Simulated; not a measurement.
## What other settings do to the phonons of CsNaCaH4 (built on the sites of a database entry of Cs2CaH4)

Wanted: the effect of changed and faulty phonon settings on CsNaCaH4 (built on the sites of a database entry of Cs2CaH4).

Method: DFT PBE+D3(BJ), scalar-relativistic, plane waves, PAW.

The structure was built from a prototype and need not be the compound's stable phase.

### Step 1. Starting point

The structure is tetragonal, space group I4mm (No. 107). Conventional cell: a = 4.389 Å, b = 4.389 Å, c = 14.081 Å, α = 90.00°, β = 90.00°, γ = 90.00°. Nearest to Na lie 1 H at 2.69 Å. Nearest to Cs lie 9 H at 2.70 to 3.23 Å. Ca has 6 H at 2.16 to 2.40 Å nearest. Nearest to H lie 1 Ca at 2.40 Å and 1 Na at 2.69 Å and 4 Cs at 3.11 Å. Nearest to H lie 1 Ca at 2.16 Å and 1 Cs at 2.70 Å. H has 2 Ca at 2.20 Å and 2 Na at 2.81 Å and 6 H at 2.96 to 3.10 Å and 2 Cs at 3.23 Å nearest. Farther neighbours are not listed.

### Step 2. Modes at Γ

The cell comes from relaxations at this level that are not shown. The zone centre comes first: it holds the modes that light can see, as far as symmetry allows. The response to a homogeneous field gives the Born charges and the dielectric tensor.

Contents of input.yaml:

```yaml
crystal:
  lattice:
    - [-2.1944327716, 2.1944327716, 7.040590168]
    - [2.1944327716, -2.1944327716, 7.040590168]
    - [2.1944327716, 2.1944327716, -7.040590168]
  atoms:
    - { symbol: Na, position: [0.6392962464, 0.6392962464, 0.0] }
    - { symbol: Cs, position: [0.3461629915, 0.3461629915, 0.0] }
    - { symbol: Ca, position: [0.0010335942, 0.0010335942, 0.0] }
    - { symbol: H, position: [0.8306255974, 0.8306255974, 0.0] }
    - { symbol: H, position: [0.1547078567, 0.1547078567, 0.0] }
    - { symbol: H, position: [0.0140868568, 0.5140868568, 0.5] }
    - { symbol: H, position: [0.5140868568, 0.0140868568, 0.5] }
kpoints:
  mp_grid: { grid: [8, 8, 8] }
hamiltonian:
  xc: pbe
  dispersion: d3bj
scf:
  occupations: { method: fixed }
output:
  eigenvalues: true
phonons:
  method: dfpt
  dielectric: true
  rigid_motions: translations
```

Started as:

```console
$ dft run input.yaml --threads 8 --pin off --max-ram 14336MiB --backend cpu --events-out ev --progress --plain --runs-dir out
```

Numbers of over 12 decimals in the logs are rounded to 6 here.

Output:

```text
Engine: dft, x86_64-unknown-linux-gnu
Pseudopotentials: kind: paw
Pseudopotential: Na, paw, valence charge 9, recommended cutoff 420 eV (normal), Na.paw
Pseudopotential: Cs, paw, valence charge 9, recommended cutoff 420 eV (normal), Cs.paw
Pseudopotential: Ca, paw, valence charge 10, recommended cutoff 420 eV (normal), Ca.paw
Pseudopotential: H, paw, valence charge 1, recommended cutoff 420 eV (normal), H.paw
Functional definition: PBE
  parameter kappa = 0.804
  parameter beta = 0.066725
  exchange = pbe_x(kappa = kappa, mu = beta*pi^2/3)
  correlation = pbe_c(beta = beta)
Crystal: 7 atoms, lattice volume = 135.617 Å³
Basis set: ecut = 420 eV, 2703 PW (Γ), exchange–correlation on 108×108×108 points (8 copies of the dense FFT grid, shifted against one another)
Bands: 23, of which v1, the nominal top of the filled ones, is band 16 counted from 1 (15 counted from 0)
Symmetry: 8 space group operations
k-points: 260 of 512 (irreducible under 1 space group operation, time reversal used)
Non-local potential: Na, projectors of the file, l = 0: 3, l = 1: 2, l = 2: 1
Non-local potential: Cs, projectors of the file, l = 0: 3, l = 1: 2, l = 2: 2, l = 3: 2
Non-local potential: Ca, projectors of the file, l = 0: 3, l = 1: 2, l = 2: 2
Non-local potential: H, projectors of the file, l = 0: 2, l = 1: 1
PAW form: soft (Blöchl's): semilocal exchange-correlation on the pseudo side does not see the compensation charge
PAW one-centre angular grid: Na, 110 points (default); XC on 64 Gauss nodes
PAW one-centre angular grid: Cs, 194 points (default); XC on 64 Gauss nodes
PAW one-centre angular grid: Ca, 110 points (default); XC on 64 Gauss nodes
PAW one-centre angular grid: H, 110 points (default); XC on 64 Gauss nodes
Initial density: superposition of atomic densities (neutral atoms: chi_scale 0, normalization atom), corrected by the library's trained network
Initial wavefunctions: pseudopotential atomic-orbital guess
Functional: x = pbe(κ = 0.804, μ = 0.219515), c = pbe(β = 0.066725)
SCF iter   1: F=—  HF=-9040.006585 eV  |F-HF|=—  |Δ(HF+E_count)|=         —  Δρ=1.41e-3  dr2=4.18e-3  ethr=1.77e-3  ⟨swp⟩=4.4  Hψ=27360  notcnv=0  defer=1195
preconditioner: auto → Resta (q_TF=auto, 2.145 Å⁻¹)  ε∞=2.8  [insulator: Δε(μ)=2.851 eV  Ē_g=8.855 eV  n_scr=24 (ndim 8)  ℏωp=11.9 eV  f_vac=0.030  ε∞_Penn≈2.8]
SCF iter   2: F=—  HF=-9040.006151 eV  |F-HF|=—  |Δ(HF+E_count)|=   4.35e-4  Δρ=6.22e-4  dr2=9.27e-4  ethr=1.31e-5  ⟨swp⟩=2.1  Hψ=9288  notcnv=0  defer=1289
SCF iter   3: F=—  HF=-9040.006325 eV  |F-HF|=—  |Δ(HF+E_count)|=   1.75e-4  Δρ=1.88e-4  dr2=6.17e-5  ethr=2.90e-6  ⟨swp⟩=2.0  Hψ=6995  notcnv=0  defer=1289
SCF iter   4: F=—  HF=-9040.006352 eV  |F-HF|=—  |Δ(HF+E_count)|=   2.69e-5  Δρ=4.82e-5  dr2=4.00e-6  ethr=1.93e-7  ⟨swp⟩=2.0  Hψ=7988  notcnv=0  defer=1118
SCF iter   5: F=—  HF=-9040.006355 eV  |F-HF|=—  |Δ(HF+E_count)|=   2.22e-6  Δρ=1.04e-5  dr2=1.65e-7  ethr=1.25e-8  ⟨swp⟩=2.0  Hψ=8128  notcnv=0  defer=750
SCF iter   6: F=—  HF=-9040.006359 eV  |F-HF|=—  |Δ(HF+E_count)|=   4.65e-6  Δρ=2.51e-6  dr2=8.61e-9  ethr=5.15e-10  ⟨swp⟩=2.0  Hψ=8411  notcnv=0  defer=673
SCF iter   7: F=—  HF=-9040.006359 eV  |F-HF|=—  |Δ(HF+E_count)|=   5.64e-9  Δρ=6.26e-7  dr2=6.08e-10  ethr=2.69e-11  ⟨swp⟩=2.0  Hψ=7993  notcnv=0  defer=673
SCF iter   8: F=-9040.006359 eV  HF=-9040.006359 eV  |F-HF|=2.18e-11  |Δ(HF+E_count)|=  4.77e-10  Δρ=1.56e-7  dr2=3.80e-11  ethr=1.00e-12  ⟨swp⟩=14.3  Hψ=45027  notcnv=0
SCF 1 converged in 8 iterations: F = -9040.006359 eV  dr2 = 3.80e-11
  greatest PAW one-centre occupation: 0.999 electrons in one spin orbital (limit 2), on the Na atom at site 0 (counted from 0), in its partial waves of l = 0
NSCF: frozen V_eff on 3 k-points
DFPT response loops at Γ: preconditioner auto → Resta (q_TF=auto, 2.145 Å⁻¹)  ε∞=4.6 (no band partly filled); β = 1.00, the filter's whole step (`scf.mixing.beta` (0.50) is not read by the response loops at its default; to damp them type it under 1.00, their step now; it binds the ground state too); Broyden in place of MSR1
── the response to a field inside a basis, on 8×8×8 k-points: an SCF that follows is theirs, and a resumed run solves both again ──
Bands: 17, of which v1, the nominal top of the filled ones, is band 16 counted from 1 (15 counted from 0)
k-points: 56 of 512 (time reversal used)
Initial density: handed on by an earlier stage of this run
Initial wavefunctions: pseudopotential atomic-orbital guess (no wavefunctions were taken with the density)
Eigensolver: Dense (56 Hₖ)
SCF iter   1: F=—  HF=-9040.000448 eV  |F-HF|=—  |Δ(HF+E_count)|=         —  Δρ=1.58e-4  dr2=9.38e-6  ethr=1.00e-1
preconditioner: auto → Resta (q_TF=auto, 2.145 Å⁻¹)  ε∞=3.8  [insulator: Δε(μ)=2.814 eV  Ē_g=7.160 eV  n_scr=24 (ndim 8)  ℏωp=11.9 eV  f_vac=0.031  ε∞_Penn≈3.8]
SCF iter   2: F=—  HF=-9040.000456 eV  |F-HF|=—  |Δ(HF+E_count)|=   7.62e-6  Δρ=8.07e-5  dr2=2.42e-6  ethr=2.93e-8
SCF iter   3: F=-9040.000460 eV  HF=-9040.000460 eV  |F-HF|=7.89e-8  |Δ(HF+E_count)|=   3.94e-6  Δρ=8.74e-6  dr2=8.85e-8  ethr=7.57e-9
SCF 1 converged in 3 iterations: F = -9040.000460 eV  dr2 = 8.85e-8
DFPT response loops at Γ: mixed as the last ones told, above
SCF converged after 8 iterations
Free energy (F): -9040.006359 eV
Harris-Foulkes:  -9040.006359 eV  (|F-HF|=2.18e-11)
Internal energy: -9040.006359 eV  (E = F + TS)
E sigma→0 (E₀):  -9040.006359 eV
Fermi energy:    2.416726 eV
--- Per-component energies (eV) ---
  E_band       = -456.608773
  E_kinetic    = 596.178279
  E_local      = -2598.658667  (includes V_loc(G=0)·N_el)
  E_nonlocal   = 214.127702
  E_hartree    = 927.501987
  E_xc         = -387.662709
  E_vxc        = -395.679041  (∫ρ·V_xc dr)
  E_paw        = -6190.156931  (= ΣΔE_a)
  E_vpaw       = -127.576543  (= ΣTr[D̂ρ^β])
  E_aug_tail   = -0.004625  (compensation charges beyond the density's cutoff)
  E_ewald      = -1600.474470
  E_disp       = -0.856926  (pairwise vdW)
  E_smearing   = -0.000000  (= −TS)
  E_closure    = 0.000000  (closes the sum)
  Σ components = -9040.006359   (vs F -9040.006359, Δ=0.00e0)
--- Band table (eV; the first three rows and the last of 260) ---
  k-point 0: bands = [... 12 lower, -0.8278, 1.2948, 1.3289, 2.2179, 7.0262, 7.1419, 7.8988, 7.8988, ... 3 higher]
  k-point 1: bands = [... 12 lower, -0.5718, 1.3595, 1.4938, 2.2894, 6.2973, 6.9632, 7.4352, 7.8190, ... 3 higher]
  k-point 2: bands = [... 12 lower, 0.0786, 1.4237, 1.7017, 2.4167, 5.5611, 6.7796, 6.7950, 7.2159, ... 3 higher]
  k-point 259: bands = [... 12 lower, -0.4073, 0.9997, 1.3220, 1.8080, 7.3418, 7.7383, 7.7383, 8.1504, ... 3 higher]
--- Phonons (Γ-DFPT): 13 representative perturbations + reference, on 260 of 512 k-points (Σ response iterations 46) ---
  k mesh reduced under 1 symmetry operation, with k and −k counted as one. Each operation leaves every solved perturbation unchanged. A smaller set is not considered because the run solves the response to a homogeneous field
  ASR residual: 1.750e-4 → 0.000e0 eV/Å²; symmetrization residual: 1.799e-6 eV/Å²
  pairwise dispersion correction: d3bj (s6 = 1.0, s8 = 0.7875, a1 = 0.4289, a2_bohr = 4.4407), with the weights of each atom's references fixed at the reference crystal's, and the forces and stress that the weights' published response gives there kept as a pressure on the atom's counted neighbours (hamiltonian.dispersion)
  ASR residual per site (eV/Å²): 1.39e-4 1.94e-5 1.75e-4 6.66e-5 6.97e-5 4.68e-5 4.68e-5
  Γ frequencies (cm⁻¹): -218.60 -218.60 0.00 0.00 0.00 73.46 73.46 92.02 132.96 132.96 133.46 374.45 374.45 430.32 525.88 547.01 547.01 682.81 1168.31 1221.58 1221.58
  ε∞ (high-frequency dielectric tensor):
        3.315967     0.000000    -0.000000
        0.000000     3.315967     0.000000
       -0.000000     0.000000     3.300297
  softest optical mode at Γ: -218.60 cm⁻¹; the repairs (sum rule, projections) moved no ω² at Γ by more than (5.38 cm⁻¹)²
  Born effective charges Z* (e; rows j = field, columns β = displacement):
    site 0:
         1.20327    0.00000    0.00000
         0.00000    1.20327    0.00000
         0.00000   -0.00000    1.29063
    site 1:
         1.00808   -0.00000    0.00000
         0.00000    1.00808    0.00000
         0.00000    0.00000    1.00268
    site 2:
         1.75340   -0.00000    0.00000
         0.00000    1.75340   -0.00000
         0.00000   -0.00000    1.57848
    site 3:
        -1.04458   -0.00000   -0.00000
        -0.00000   -1.04458   -0.00000
        -0.00000    0.00000   -1.08152
    site 4:
        -0.92100   -0.00000   -0.00000
         0.00000   -0.92100   -0.00000
        -0.00000    0.00000   -1.17601
    site 5:
        -1.11391   -0.00000   -0.00000
         0.00000   -0.88526   -0.00000
        -0.00000    0.00000   -0.80713
    site 6:
        -0.88526   -0.00000   -0.00000
         0.00000   -1.11391   -0.00000
        -0.00000    0.00000   -0.80713
  Z* charge neutrality: 4.775e-3 e pre-enforcement
  solved inside a basis spanned on kpoints, on 8×8×8 k-points, its susceptibility summed on 8×8×12: ε∞ is read to err by 7.3e-3, Z* by 1.2e-2 e (field_mesh: kpoints solves on kpoints); Z* is corrected for what the basis lacks
  optical modes at Γ without the LO–TO term, one row a degenerate level:
      ω (cm⁻¹)  modes    IR ((D/Å)²/amu)
       -218.60      2            34.3041
         73.46      2             0.0091
         92.02      1             5.3816
        132.96      2             0.0960
        133.46      1             0.6960
        374.45      2            62.8217
        430.32      1             0.0000
        525.88      1            57.9875
        547.01      2            42.6937
        682.81      1             4.1049
       1168.31      1            23.3564
       1221.58      2            48.3215
  optical modes at Γ + LO–TO along q̂ = [1.0000, 0.0000, 0.0000]:
      ω (cm⁻¹)  modes    IR ((D/Å)²/amu)
       -218.60      1            17.1520
       -116.45      1             2.7334
         73.46      1             0.0046
         73.60      1             0.0044
[...]
optical modes at Γ + LO–TO along q̂ = [0.0000, 1.0000, 0.0000]:
      ω (cm⁻¹)  modes    IR ((D/Å)²/amu)
[...]
optical modes at Γ + LO–TO along q̂ = [0.0000, 0.0000, 1.0000]:
      ω (cm⁻¹)  modes    IR ((D/Å)²/amu)
       -218.60      2            34.3041
         73.46      2             0.0091
        124.60      1             0.1821
        132.96      2             0.0960
        154.37      1             1.0248
        374.45      2            62.8217
        430.32      1             0.0000
        547.01      2            42.6937
        661.08      1             6.1804
        760.43      1            43.1415
       1221.58      2            48.3215
       1231.07      1            40.9978
```

The job ended after 2.5 min (8 threads of Intel Xeon 6975P-C (Granite Rapids), shared host; peak memory 3.6 GiB; 18 min of CPU time).

In the SCF lines HF is the Harris–Foulkes energy and dr2 the Hartree energy of the density residual, in eV; the loop may stop once dr2 is under the threshold and the program's other checks hold. Hψ counts applications of the Hamiltonian.

This step gave:

```
gap on the k-mesh                                       : 2.803 eV
volume per atom                                         : 19.37 Å³
sum-rule residual before enforcement                    : 1.75e-4 eV/Å²
miss of the charge sum rule                             : 0.004775 e
estimated error of the dielectric tensor                : 0.007330
estimated error of the Born charges                     : 0.01160 e
point group                                             : 4mm
highest optical mode at the zone centre (no LO-TO term) : 1222 cm⁻¹
lowest optical zone-centre mode                         : -218.6 cm⁻¹
mean high-frequency dielectric constant                 : 3.311
largest Born charge (third of the trace)                : 1.695 e
top of the zone-centre spectrum with the field          : 1281 cm⁻¹
```

Without the LO-TO term. Patterns of degenerate modes are one choice out of their space. The modes at Γ (shares of kinetic energy by element, %) (negative means imaginary):

```csv
mode,frequency (cm⁻¹),symmetry,Na %,Cs %,Ca %,H %
1,-218.6,E,23,0,5,72
2,-218.6,E,23,0,5,72
3,0.0,acoustic,11,66,20,2
4,0.0,acoustic,11,66,20,2
5,0.0,acoustic,11,66,20,2
6,73.5,E,45,29,19,8
7,73.5,E,45,29,19,8
8,92.0,A1,84,4,8,3
9,133.0,E,17,4,46,32
10,133.0,E,17,4,46,32
11,133.5,A1,3,30,63,4
12,374.4,E,4,0,8,88
13,374.4,E,4,0,8,88
14,430.3,B1,0,0,0,100
15,525.9,A1,1,0,8,91
16,547.0,E,0,0,0,100
17,547.0,E,0,0,0,100
18,682.8,A1,0,0,0,100
19,1168.3,A1,0,0,1,99
20,1221.6,E,0,0,2,98
21,1221.6,E,0,0,2,98
```

Displacements in mode 2 (-218.6 cm⁻¹), the largest set to 1:
```
Na1 -0.12  0.00  0.00
Cs2  0.00  0.00  0.00
Ca3  0.04  0.00  0.00
H4   0.09  0.00  0.00
H5   1.00  0.00  0.00
H6   0.08  0.00  0.00
H7  -0.15  0.00  0.00
```

Displacements in mode 12 (374.4 cm⁻¹), the largest set to 1:
```
Na1  0.05  0.00  0.00
Cs2  0.00  0.00  0.00
Ca3 -0.05  0.00  0.00
H4   0.04  0.00  0.00
H5   0.36  0.00  0.00
H6   0.04 -0.01  0.00
H7   1.00  0.00  0.00
```

Before it was imposed, the acoustic sum rule was missed by 1.7e-4 eV/Å² and the charge sum rule by 0.0048 e. Small misses are needed for a sound result but don't prove that mesh and cutoff are converged. The lowest optical mode is imaginary, 218.6i cm⁻¹, so the energy falls along it.

(Continued in part 2 of 2.)

[Logs are printed without paths, hosts, clocks, repeated set-up lines and the standing remarks that a program may print on its own settings, such as how far it seeks lower states.]

[Hosts, paths, dates, database ids (printed as entryN), source tags and the programs' standing remarks are cut or masked in the printed files.]
